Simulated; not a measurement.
**The I–V curve of a HfN/WSe2/NbC junction**

Aim: the current through HfN/WSe2/NbC at finite bias, with the potential solved under that bias. The lower electrode is HfN rock salt(111), the upper one NbC rock salt(111); the barrier is WSe2 3R layers (two layers in the relaxed core). In the first transport cell, after relaxation, the nearest pair of electrode and barrier is N–Se at 3.48 Å, at a slant, too long for a bond, at the lower face and Nb–Se at 2.64 Å, along the normal, at the upper one. A gap without bonds adds to the barrier. All share a net of side 3.3 Å, which strains the lower electrode by +3.0 %, the upper one by +3.7 % and the barrier by +0.0 %, against typed lattice constants near PBE's. The first steps treat the bulk electrodes alone.

Calculated with an electronic-structure code; PBE+D3(BJ) DFT, plane waves, PAW files, in the first sound run; inputs show where later runs differ.

## 1. The structure

Symmetry: R-3m, No. 166, trigonal system. The conventional cell has a = 3.300 Å, b = 3.300 Å, c = 7.680 Å, α = 90.00°, β = 90.00°, γ = 120.00°. Nearest to Hf lie 6 N at 2.30 Å. N has 6 Hf at 2.30 Å nearest. Farther neighbours and most contacts between anions are not listed.

## 2. The strained electrode, electrode HfN rock salt(111)

The electrode is held to the junction's net and relaxed along the normal; its spacing is used for the ideal lead layers.

Contents of input.yaml:

```yaml
crystal:
  lattice:
    - [3.3, 0.0, 0.0]
    - [-1.65, 2.8578838325, 0.0]
    - [0.0, 0.0, 7.6802019633]
  atoms:
    - { symbol: Hf, position: [0.0, 0.0, 0.0] }
    - { symbol: "N", position: [0.3333333333, 0.6666666667, 0.1666666667] }
    - { symbol: Hf, position: [0.6666666667, 0.3333333333, 0.3333333333] }
    - { symbol: "N", position: [0.0, 0.0, 0.5] }
    - { symbol: Hf, position: [0.3333333333, 0.6666666667, 0.6666666667] }
    - { symbol: "N", position: [0.6666666667, 0.3333333333, 0.8333333333] }
kpoints:
  mp_grid: { grid: [12, 12, 4] }
scf:
  occupations: { method: fermi_dirac, width: 0.1 }
  max_iter: 150
hamiltonian:
  xc: pbe
  dispersion: d3bj
relax:
  f_tol: 0.01
  max_steps: 40
  cell: { fix: [a, b, angles] }
```

Command:

```console
dft run input.yaml --threads 4 --pin off --max-ram 16384MiB --backend cpu --events-out ev --progress --plain --runs-dir out
```

Numbers of over 12 decimals in the logs are rounded to 6 here.

Output:

```text
Engine: dft, aarch64-unknown-linux-gnu
Pseudopotentials: kind: paw
Pseudopotential: Hf, paw, valence charge 26, recommended cutoff 420 eV (normal), Hf.paw
Pseudopotential: N, paw, valence charge 5, recommended cutoff 420 eV (normal), N.paw
Functional definition: PBE
  parameter kappa = 0.804
  parameter beta = 0.066725
  exchange = pbe_x(kappa = kappa, mu = beta*pi^2/3)
  correlation = pbe_c(beta = beta)
Crystal: 6 atoms, lattice volume = 72.432 Å³
Basis set: ecut = 420 eV, 1429 PW (Γ), exchange–correlation on 48×48×108 points (8 copies of the dense FFT grid, shifted against one another)
Bands: 56, of which v1, the nominal top of the filled ones, is band 47 counted from 1 (46 counted from 0)
Symmetry: 36 space group operations
Space group: R-3m (ITA 166), of the structure as read, at distance tolerance 4.2e-5 Å
k-points: 69 of 576
Non-local potential: Hf, projectors of the file, l = 0: 3, l = 1: 2, l = 2: 2, l = 3: 3
Non-local potential: N, projectors of the file, l = 0: 2, l = 1: 2, l = 2: 1
PAW form: soft (Blöchl's): semilocal exchange-correlation on the pseudo side does not see the compensation charge
PAW one-centre angular grid: Hf, 590 points (default); XC on 64 Gauss nodes
PAW one-centre angular grid: N, 110 points (default); XC on 64 Gauss nodes
Initial density: superposition of atomic densities (neutral atoms: chi_scale 0, normalization atom), corrected by the library's trained network
Initial wavefunctions: pseudopotential atomic-orbital guess
Functional: x = pbe(κ = 0.804, μ = 0.219515), c = pbe(β = 0.066725)
SCF iter   1: F=—  HF=-48328.183463 eV  |F-HF|=—  |Δ(HF+E_count)|=         —  Δρ=6.03e-3  dr2=3.33e-2  ethr=1.77e-3  ⟨swp⟩=4.9  Hψ=11617  notcnv=0  defer=4
preconditioner: auto → Kerker (q_TF=auto, 2.844 Å⁻¹)  [metal: Δε(μ)=0.023 eV  Ē_g=17.946 eV  σ=0.100 eV  W_gap=0.06  n_scr=36 (ndim 8)  ℏωp=40.7 eV  f_vac=0.000  D(μ)=1.76/eV (n_scr^D=4)]
SCF iter   2: F=—  HF=-48328.175764 eV  |F-HF|=—  |Δ(HF+E_count)|=   7.70e-3  Δρ=1.43e-3  dr2=1.64e-3  ethr=3.58e-5  ⟨swp⟩=2.0  Hψ=6761  notcnv=0  defer=5
SCF iter   3: F=—  HF=-48328.175400 eV  |F-HF|=—  |Δ(HF+E_count)|=   3.64e-4  Δρ=8.38e-4  dr2=3.67e-4  ethr=1.76e-6  ⟨swp⟩=2.1  Hψ=5641  notcnv=0  defer=5
SCF iter   4: F=—  HF=-48328.175357 eV  |F-HF|=—  |Δ(HF+E_count)|=   4.25e-5  Δρ=2.51e-4  dr2=2.62e-5  ethr=3.94e-7  ⟨swp⟩=2.0  Hψ=7026  notcnv=0  defer=5
SCF iter   5: F=—  HF=-48328.175408 eV  |F-HF|=—  |Δ(HF+E_count)|=   5.08e-5  Δρ=7.98e-5  dr2=2.96e-6  ethr=2.82e-8  ⟨swp⟩=3.0  Hψ=7582  notcnv=0  defer=5
SCF iter   6: F=—  HF=-48328.175406 eV  |F-HF|=—  |Δ(HF+E_count)|=   2.14e-6  Δρ=2.25e-5  dr2=3.67e-7  ethr=3.18e-9  ⟨swp⟩=2.7  Hψ=7087  notcnv=0  defer=5
SCF iter   7: F=-48328.175406 eV  HF=-48328.175406 eV  |F-HF|=3.77e-8  |Δ(HF+E_count)|=   5.07e-8  Δρ=8.07e-6  dr2=5.53e-8  ethr=1.08e-10  ⟨swp⟩=6.0  Hψ=16434  notcnv=0
SCF 1 converged in 7 iterations: F = -48328.175406 eV  dr2 = 5.53e-8
  greatest PAW one-centre occupation: 0.998 electrons in one spin orbital (limit 2), on the Hf atom at site 4 (counted from 0), in its partial waves of l = 0
relax step   1: F+E_penalty+E_count = -48328.17540590 eV  Δ(F+E_penalty+E_count) = +0.000e0 eV  max|allowed force component| = 6.650e-27 eV/Å  Δτ_max = 0.0000 Å  P = -11.581 GPa  Ω = 72.432 Å³  fix = [a, b, alpha, beta, gamma]  reactions: a -15.731, b -15.731 GPa  (7 SCF iters, dr2 threshold 1.00e-7 eV, accepted)
Crystal: 6 atoms, lattice volume = 71.188 Å³
Basis set: ecut = 420 eV, 1417 PW (Γ), exchange–correlation on 48×48×108 points (8 copies of the dense FFT grid, shifted against one another)
Initial density: handed on by an earlier stage of this run
Initial wavefunctions: those handed on with the density
iter 1 solved again at ethr=3.22e-6 eV; its pass at ethr=3.10e-3 eV (dr2=2.99e-3 eV) is discarded
SCF iter   1: F=—  HF=-48328.176639 eV  |F-HF|=—  |Δ(HF+E_count)|=         —  Δρ=2.31e-3  dr2=3.20e-3  ethr=3.22e-6  ⟨swp⟩=2.0  Hψ=19733  notcnv=0
preconditioner: auto → Kerker (q_TF=auto, 2.853 Å⁻¹)  [metal: Δε(μ)=0.038 eV  Ē_g=18.002 eV  σ=0.100 eV  W_gap=0.10  n_scr=36 (ndim 8)  ℏωp=41.1 eV  f_vac=0.000  D(μ)=1.76/eV (n_scr^D=4)]
SCF iter   2: F=—  HF=-48328.175968 eV  |F-HF|=—  |Δ(HF+E_count)|=   6.71e-4  Δρ=9.08e-4  dr2=4.34e-4  ethr=3.22e-6  ⟨swp⟩=2.0  Hψ=6168  notcnv=0
SCF iter   3: F=—  HF=-48328.175965 eV  |F-HF|=—  |Δ(HF+E_count)|=   2.90e-6  Δρ=4.28e-4  dr2=1.17e-4  ethr=4.66e-7  ⟨swp⟩=2.0  Hψ=6664  notcnv=0
SCF iter   4: F=—  HF=-48328.175959 eV  |F-HF|=—  |Δ(HF+E_count)|=   6.56e-6  Δρ=1.88e-4  dr2=2.38e-5  ethr=1.26e-7  ⟨swp⟩=2.0  Hψ=7081  notcnv=0
SCF iter   5: F=—  HF=-48328.175932 eV  |F-HF|=—  |Δ(HF+E_count)|=   2.61e-5  Δρ=6.59e-5  dr2=1.95e-6  ethr=2.56e-8  ⟨swp⟩=2.0  Hψ=7089  notcnv=0
SCF iter   6: F=—  HF=-48328.175934 eV  |F-HF|=—  |Δ(HF+E_count)|=   1.38e-6  Δρ=2.13e-5  dr2=2.93e-7  ethr=6.45e-10  ⟨swp⟩=4.9  Hψ=15208  notcnv=0
SCF iter   7: F=-48328.175934 eV  HF=-48328.175934 eV  |F-HF|=1.92e-8  |Δ(HF+E_count)|=   1.26e-7  Δρ=6.45e-6  dr2=1.87e-8  ethr=3.15e-10  ⟨swp⟩=4.5  Hψ=14058  notcnv=0
SCF 2 converged in 7 iterations: F = -48328.175934 eV  dr2 = 1.87e-8
relax step   2: F+E_penalty+E_count = -48328.17593370 eV  Δ(F+E_penalty+E_count) = -5.278e-4 eV  max|allowed force component| = 2.292e-27 eV/Å  Δτ_max = 0.0000 Å  P = -7.464 GPa  Ω = 71.188 Å³  energy of the carried Pulay correction = +3.542e-3 eV  fix = [a, b, alpha, beta, gamma]  (7 SCF iters, dr2 threshold 6.00e-7 eV, rejected (line search))
Crystal: 6 atoms, lattice volume = 71.882 Å³
iter 1 solved again at ethr=1.25e-6 eV; its pass at ethr=3.10e-3 eV (dr2=1.16e-3 eV) is discarded
SCF iter   1: F=—  HF=-48328.182913 eV  |F-HF|=—  |Δ(HF+E_count)|=         —  Δρ=1.31e-3  dr2=1.05e-3  ethr=1.25e-6  ⟨swp⟩=2.6  Hψ=17291  notcnv=0
preconditioner: auto → Kerker (q_TF=auto, 2.848 Å⁻¹)  [metal: Δε(μ)=0.016 eV  Ē_g=17.990 eV  σ=0.100 eV  W_gap=0.04  n_scr=36 (ndim 8)  ℏωp=40.9 eV  f_vac=0.000  D(μ)=1.76/eV (n_scr^D=4)]
SCF iter   2: F=—  HF=-48328.182694 eV  |F-HF|=—  |Δ(HF+E_count)|=   2.19e-4  Δρ=5.10e-4  dr2=1.40e-4  ethr=1.13e-6  ⟨swp⟩=2.0  Hψ=6162  notcnv=0
SCF iter   3: F=—  HF=-48328.182676 eV  |F-HF|=—  |Δ(HF+E_count)|=   1.80e-5  Δρ=2.42e-4  dr2=3.79e-5  ethr=1.51e-7  ⟨swp⟩=2.0  Hψ=6667  notcnv=0
SCF iter   4: F=—  HF=-48328.182739 eV  |F-HF|=—  |Δ(HF+E_count)|=   6.27e-5  Δρ=1.05e-4  dr2=7.42e-6  ethr=4.08e-8  ⟨swp⟩=2.0  Hψ=7075  notcnv=0
SCF iter   5: F=—  HF=-48328.182735 eV  |F-HF|=—  |Δ(HF+E_count)|=   4.35e-6  Δρ=3.71e-5  dr2=6.44e-7  ethr=7.98e-9  ⟨swp⟩=2.0  Hψ=7090  notcnv=0
SCF iter   6: F=—  HF=-48328.182735 eV  |F-HF|=—  |Δ(HF+E_count)|=   4.38e-7  Δρ=1.20e-5  dr2=9.27e-8  ethr=6.92e-10  ⟨swp⟩=2.0  Hψ=7067  notcnv=0
SCF iter   7: F=—  HF=-48328.182735 eV  |F-HF|=—  |Δ(HF+E_count)|=   3.74e-8  Δρ=3.50e-6  dr2=5.70e-9  ethr=9.96e-11  ⟨swp⟩=2.0  Hψ=7096  notcnv=0
SCF iter   8: F=—  HF=-48328.182735 eV  |F-HF|=—  |Δ(HF+E_count)|=  9.46e-10  Δρ=6.65e-7  dr2=1.47e-10  ethr=6.13e-12  ⟨swp⟩=2.0  Hψ=7090  notcnv=0
SCF iter   9: F=-48328.182735 eV  HF=-48328.182735 eV  |F-HF|=0.00e0  |Δ(HF+E_count)|=  3.64e-11  Δρ=1.31e-7  dr2=8.76e-12  ethr=1.00e-12  ⟨swp⟩=4.6  Hψ=14220  notcnv=0
SCF 3 converged in 9 iterations: F = -48328.182735 eV  dr2 = 8.76e-12
relax step   3: F+E_penalty+E_count = -48328.18273512 eV  Δ(F+E_penalty+E_count) = -7.329e-3 eV  max|allowed force component| = 4.450e-29 eV/Å  Δτ_max = 0.0000 Å  P = -9.806 GPa  Ω = 71.882 Å³  energy of the carried Pulay correction = +1.558e-3 eV  fix = [a, b, alpha, beta, gamma]  reactions: a -14.678, b -14.678 GPa  (9 SCF iters, accepted)
[...]
relax step   4: F+E_penalty+E_count = -48328.18276833 eV  Δ(F+E_penalty+E_count) = -3.321e-5 eV  max|allowed force component| = 1.989e-27 eV/Å  Δτ_max = 0.0000 Å  P = -9.770 GPa  Ω = 71.871 Å³  energy of the carried Pulay correction = +1.589e-3 eV  fix = [a, b, alpha, beta, gamma]  reactions: a -14.656, b -14.656 GPa  (3 SCF iters, dr2 threshold 1.02e-8 eV, accepted)
[...]
relax step   5: F+E_penalty+E_count = -48328.18134656 eV  Δ(F+E_penalty+E_count) = +1.422e-3 eV  max|allowed force component| = 9.612e-29 eV/Å  Δτ_max = 0.0000 Å  P = -9.797 GPa  Ω = 71.871 Å³  fix = [a, b, alpha, beta, gamma]  reactions: a -14.669, b -14.669 GPa  stress off target by 5.31e-2 GPa on what of the cell is left free  SCF on the basis re-selected at this cell (its energy is not comparable with the rows above)  (6 SCF iters)
[...]
relax step   6: F+E_penalty+E_count = -48328.18137360 eV  Δ(F+E_penalty+E_count) = -2.704e-5 eV  max|allowed force component| = 5.080e-28 eV/Å  Δτ_max = 0.0000 Å  P = -9.768 GPa  Ω = 71.862 Å³  energy of the carried Pulay correction = +2.556e-5 eV  fix = [a, b, alpha, beta, gamma]  reactions: a -14.652, b -14.652 GPa  (3 SCF iters, dr2 threshold 7.06e-9 eV, accepted)
iter 1 solved again at ethr=1.43e-8 eV; its pass at ethr=3.10e-3 eV (dr2=1.33e-5 eV) is discarded
SCF iter   1: F=—  HF=-48328.181258 eV  |F-HF|=—  |Δ(HF+E_count)|=         —  Δρ=3.39e-6  dr2=6.24e-9  ethr=1.43e-8  ⟨swp⟩=4.3  Hψ=24771  notcnv=0
SCF iter   2: F=—  HF=-48328.181328 eV  |F-HF|=—  |Δ(HF+E_count)|=   7.00e-5  Δρ=2.29e-6  dr2=3.16e-9  ethr=6.71e-12  ⟨swp⟩=4.2  Hψ=10362  notcnv=0
SCF iter   3: F=—  HF=-48328.181328 eV  |F-HF|=—  |Δ(HF+E_count)|=  4.07e-10  Δρ=9.32e-7  dr2=4.98e-10  ethr=3.40e-12  ⟨swp⟩=2.0  Hψ=6313  notcnv=0
SCF iter   4: F=—  HF=-48328.181328 eV  |F-HF|=—  |Δ(HF+E_count)|=  2.18e-10  Δρ=4.21e-7  dr2=6.22e-11  ethr=1.00e-12  ⟨swp⟩=2.1  Hψ=6380  notcnv=0
SCF iter   5: F=-48328.181328 eV  HF=-48328.181328 eV  |F-HF|=7.28e-12  |Δ(HF+E_count)|=  2.91e-11  Δρ=2.20e-7  dr2=1.04e-11  ethr=1.00e-12  ⟨swp⟩=5.7  Hψ=15965  notcnv=0
SCF 7 converged in 5 iterations: F = -48328.181328 eV  dr2 = 1.04e-11
relax step   7: F+E_penalty+E_count = -48328.18132835 eV  Δ(F+E_penalty+E_count) = +4.526e-5 eV  max|allowed force component| = 9.735e-29 eV/Å  Δτ_max = 0.0000 Å  P = -9.768 GPa  Ω = 71.862 Å³  fix = [a, b, alpha, beta, gamma]  reactions: a -14.652, b -14.652 GPa  stress off target by 8.55e-4 GPa on what of the cell is left free  SCF on the basis re-selected at this cell (its energy is not comparable with the rows above)  (5 SCF iters)
basis re-selected at this cell: Δ(F+E_penalty+E_count) = +4.526e-5 eV, ΔP = -0.000 GPa vs the last step (what re-selecting the basis moved, of the pressure what is left beyond the Pulay correction that the steps carried, after the strain that the cell walked since its last selection, with what the two solves' SCF thresholds leave and, on support functions, any second-order correction that the steps lacked; it is no m [...]
SCF converged after 5 iterations
Free energy (F): -48328.181328 eV
Harris-Foulkes:  -48328.181328 eV  (|F-HF|=7.28e-12)
Internal energy: -48328.122598 eV  (E = F + TS)
E sigma→0 (E₀):  -48328.151963 eV
Entropy (-TS):   -0.058730 eV (-9.788 meV/atom)
Fermi energy:    22.957535 eV
--- Per-component energies (eV) ---
  E_band       = 456.321865
  E_kinetic    = 1663.096786
  E_local      = -14487.571620  (includes V_loc(G=0)·N_el)
  E_nonlocal   = -3596.460750
  E_hartree    = 6845.879023
  E_xc         = -1082.760695
  E_vxc        = -1031.653932  (∫ρ·V_xc dr)
  E_paw        = -21162.313303  (= ΣΔE_a)
  E_vpaw       = 4217.153120  (= ΣTr[D̂ρ^β])
  E_aug_tail   = 0.000284  (compensation charges beyond the density's cutoff)
  E_ewald      = -16505.765594
  E_disp       = -2.226730  (pairwise vdW)
  E_smearing   = -0.058730  (= −TS)
  E_closure    = 0.000000  (closes the sum)
  Σ components = -48328.181328   (vs F -48328.181328, Δ=0.00e0)
--- Forces (eV/Å), atoms counted from 1 ---
  atom   1  Hf     0.00000000     0.00000000     0.00000000
  atom   2  N      0.00000000    -0.00000000     0.00000000
  atom   3  Hf     0.00000000    -0.00000000    -0.00000000
  atom   4  N      0.00000000     0.00000000     0.00000000
  atom   5  Hf     0.00000000     0.00000000    -0.00000000
  atom   6  N     -0.00000000    -0.00000000     0.00000000
  max |Σ_I F_I| component: 7.85e-29 eV/Å
--- Stress (GPa, compression-positive) ---
      -14.652011       0.000000       0.000000
        0.000000     -14.652011      -0.000000
        0.000000      -0.000000      -0.000855
  P = ⅓ Tr σ = -9.7683 GPa (-97.683 kbar)
--- Relaxed structure (5 steps of the walk, 4 accepted, 2 SCFs on fresh bases) ---
  F+E_penalty+E_count = -48328.18132835 eV   max|allowed force component| = 9.735e-29 eV/Å   (the final SCF, on the basis selected at the relaxed cell)
  cell:  # Å, volume = 71.8624 Å³
    - [3.300000, 0, 0]
    - [-1.650000, 2.857884, 0]
    - [0, 0, 7.619794]
  atoms:
    - { symbol: Hf, position: [0, 0, 0] }
    - { symbol: N, position: [0.333333, 0.666667, 0.166667] }
    - { symbol: Hf, position: [0.666667, 0.333333, 0.333333] }
    - { symbol: N, position: [0, 0, 0.5] }
    - { symbol: Hf, position: [0.333333, 0.666667, 0.666667] }
    - { symbol: N, position: [0.666667, 0.333333, 0.833333] }
```

Elapsed: 29 s, on 4 threads of Arm Neoverse V1, shared host; peak memory 0.48 GiB; 1.9 min of CPU time.

This run has no spin polarisation although its electron count is odd.

Step by step:

```csv
step,energy less that of the first step (eV),largest force component (eV/Å),pressure (GPa),volume (Å³)
1,0.0000,0.0000,-11.58,72.43
2,-0.0005,0.0000,-7.46,71.19
3,-0.0073,0.0000,-9.81,71.88
4,-0.0074,0.0000,-9.77,71.87
5*,-0.0059,0.0000,-9.80,71.87
6,-0.0060,0.0000,-9.77,71.86
7*,-0.0059,0.0000,-9.77,71.86
```

Relaxation steps marked * repeat the geometry before them on a plane-wave basis chosen anew for their cell, so energy and pressure can jump there. Relaxation step 2 was tried and not accepted.

Forces are held to the 36 operations that the run works with; a distortion that breaks them can't arise in this run.

```csv
"conventional cell, symmetrised",before,after,change
a (Å),3.300,3.300,+0.0 %
b (Å),3.300,3.300,+0.0 %
c (Å),7.680,7.620,-0.8 %
volume (Å³/atom),12.07,11.98,-0.8 %
```

Final coordinates:

```cif
data_structure
_symmetry_space_group_name_H-M 'P 1'
_symmetry_Int_Tables_number 1
_cell_length_a 3.3000
_cell_length_b 3.3000
_cell_length_c 7.6198
_cell_angle_alpha 90.000
_cell_angle_beta 90.000
_cell_angle_gamma 120.000
_cell_volume 71.86
loop_
_atom_site_label
_atom_site_type_symbol
_atom_site_fract_x
_atom_site_fract_y
_atom_site_fract_z
_atom_site_occupancy
Hf1 Hf 0.00000 0.00000 0.00000 1
N2 N 0.33333 0.66667 0.16667 1
Hf3 Hf 0.66667 0.33333 0.33333 1
N4 N 0.00000 0.00000 0.50000 1
Hf5 Hf 0.33333 0.66667 0.66667 1
N6 N 0.66667 0.33333 0.83333 1
```

Numbers from this step:

```yaml
free_energy: -48328.1813 eV
fermi_energy: 22.96 eV
pressure: -9.768 GPa
```

[end of part 1 of 5]

[Logs are printed without paths, hosts, clocks, repeated set-up lines and the standing remarks that a program may print on its own settings, such as how far it seeks lower states.]

[Hosts, paths, dates, database ids (printed as entryN), source tags and the programs' standing remarks are cut or masked in the printed files.]
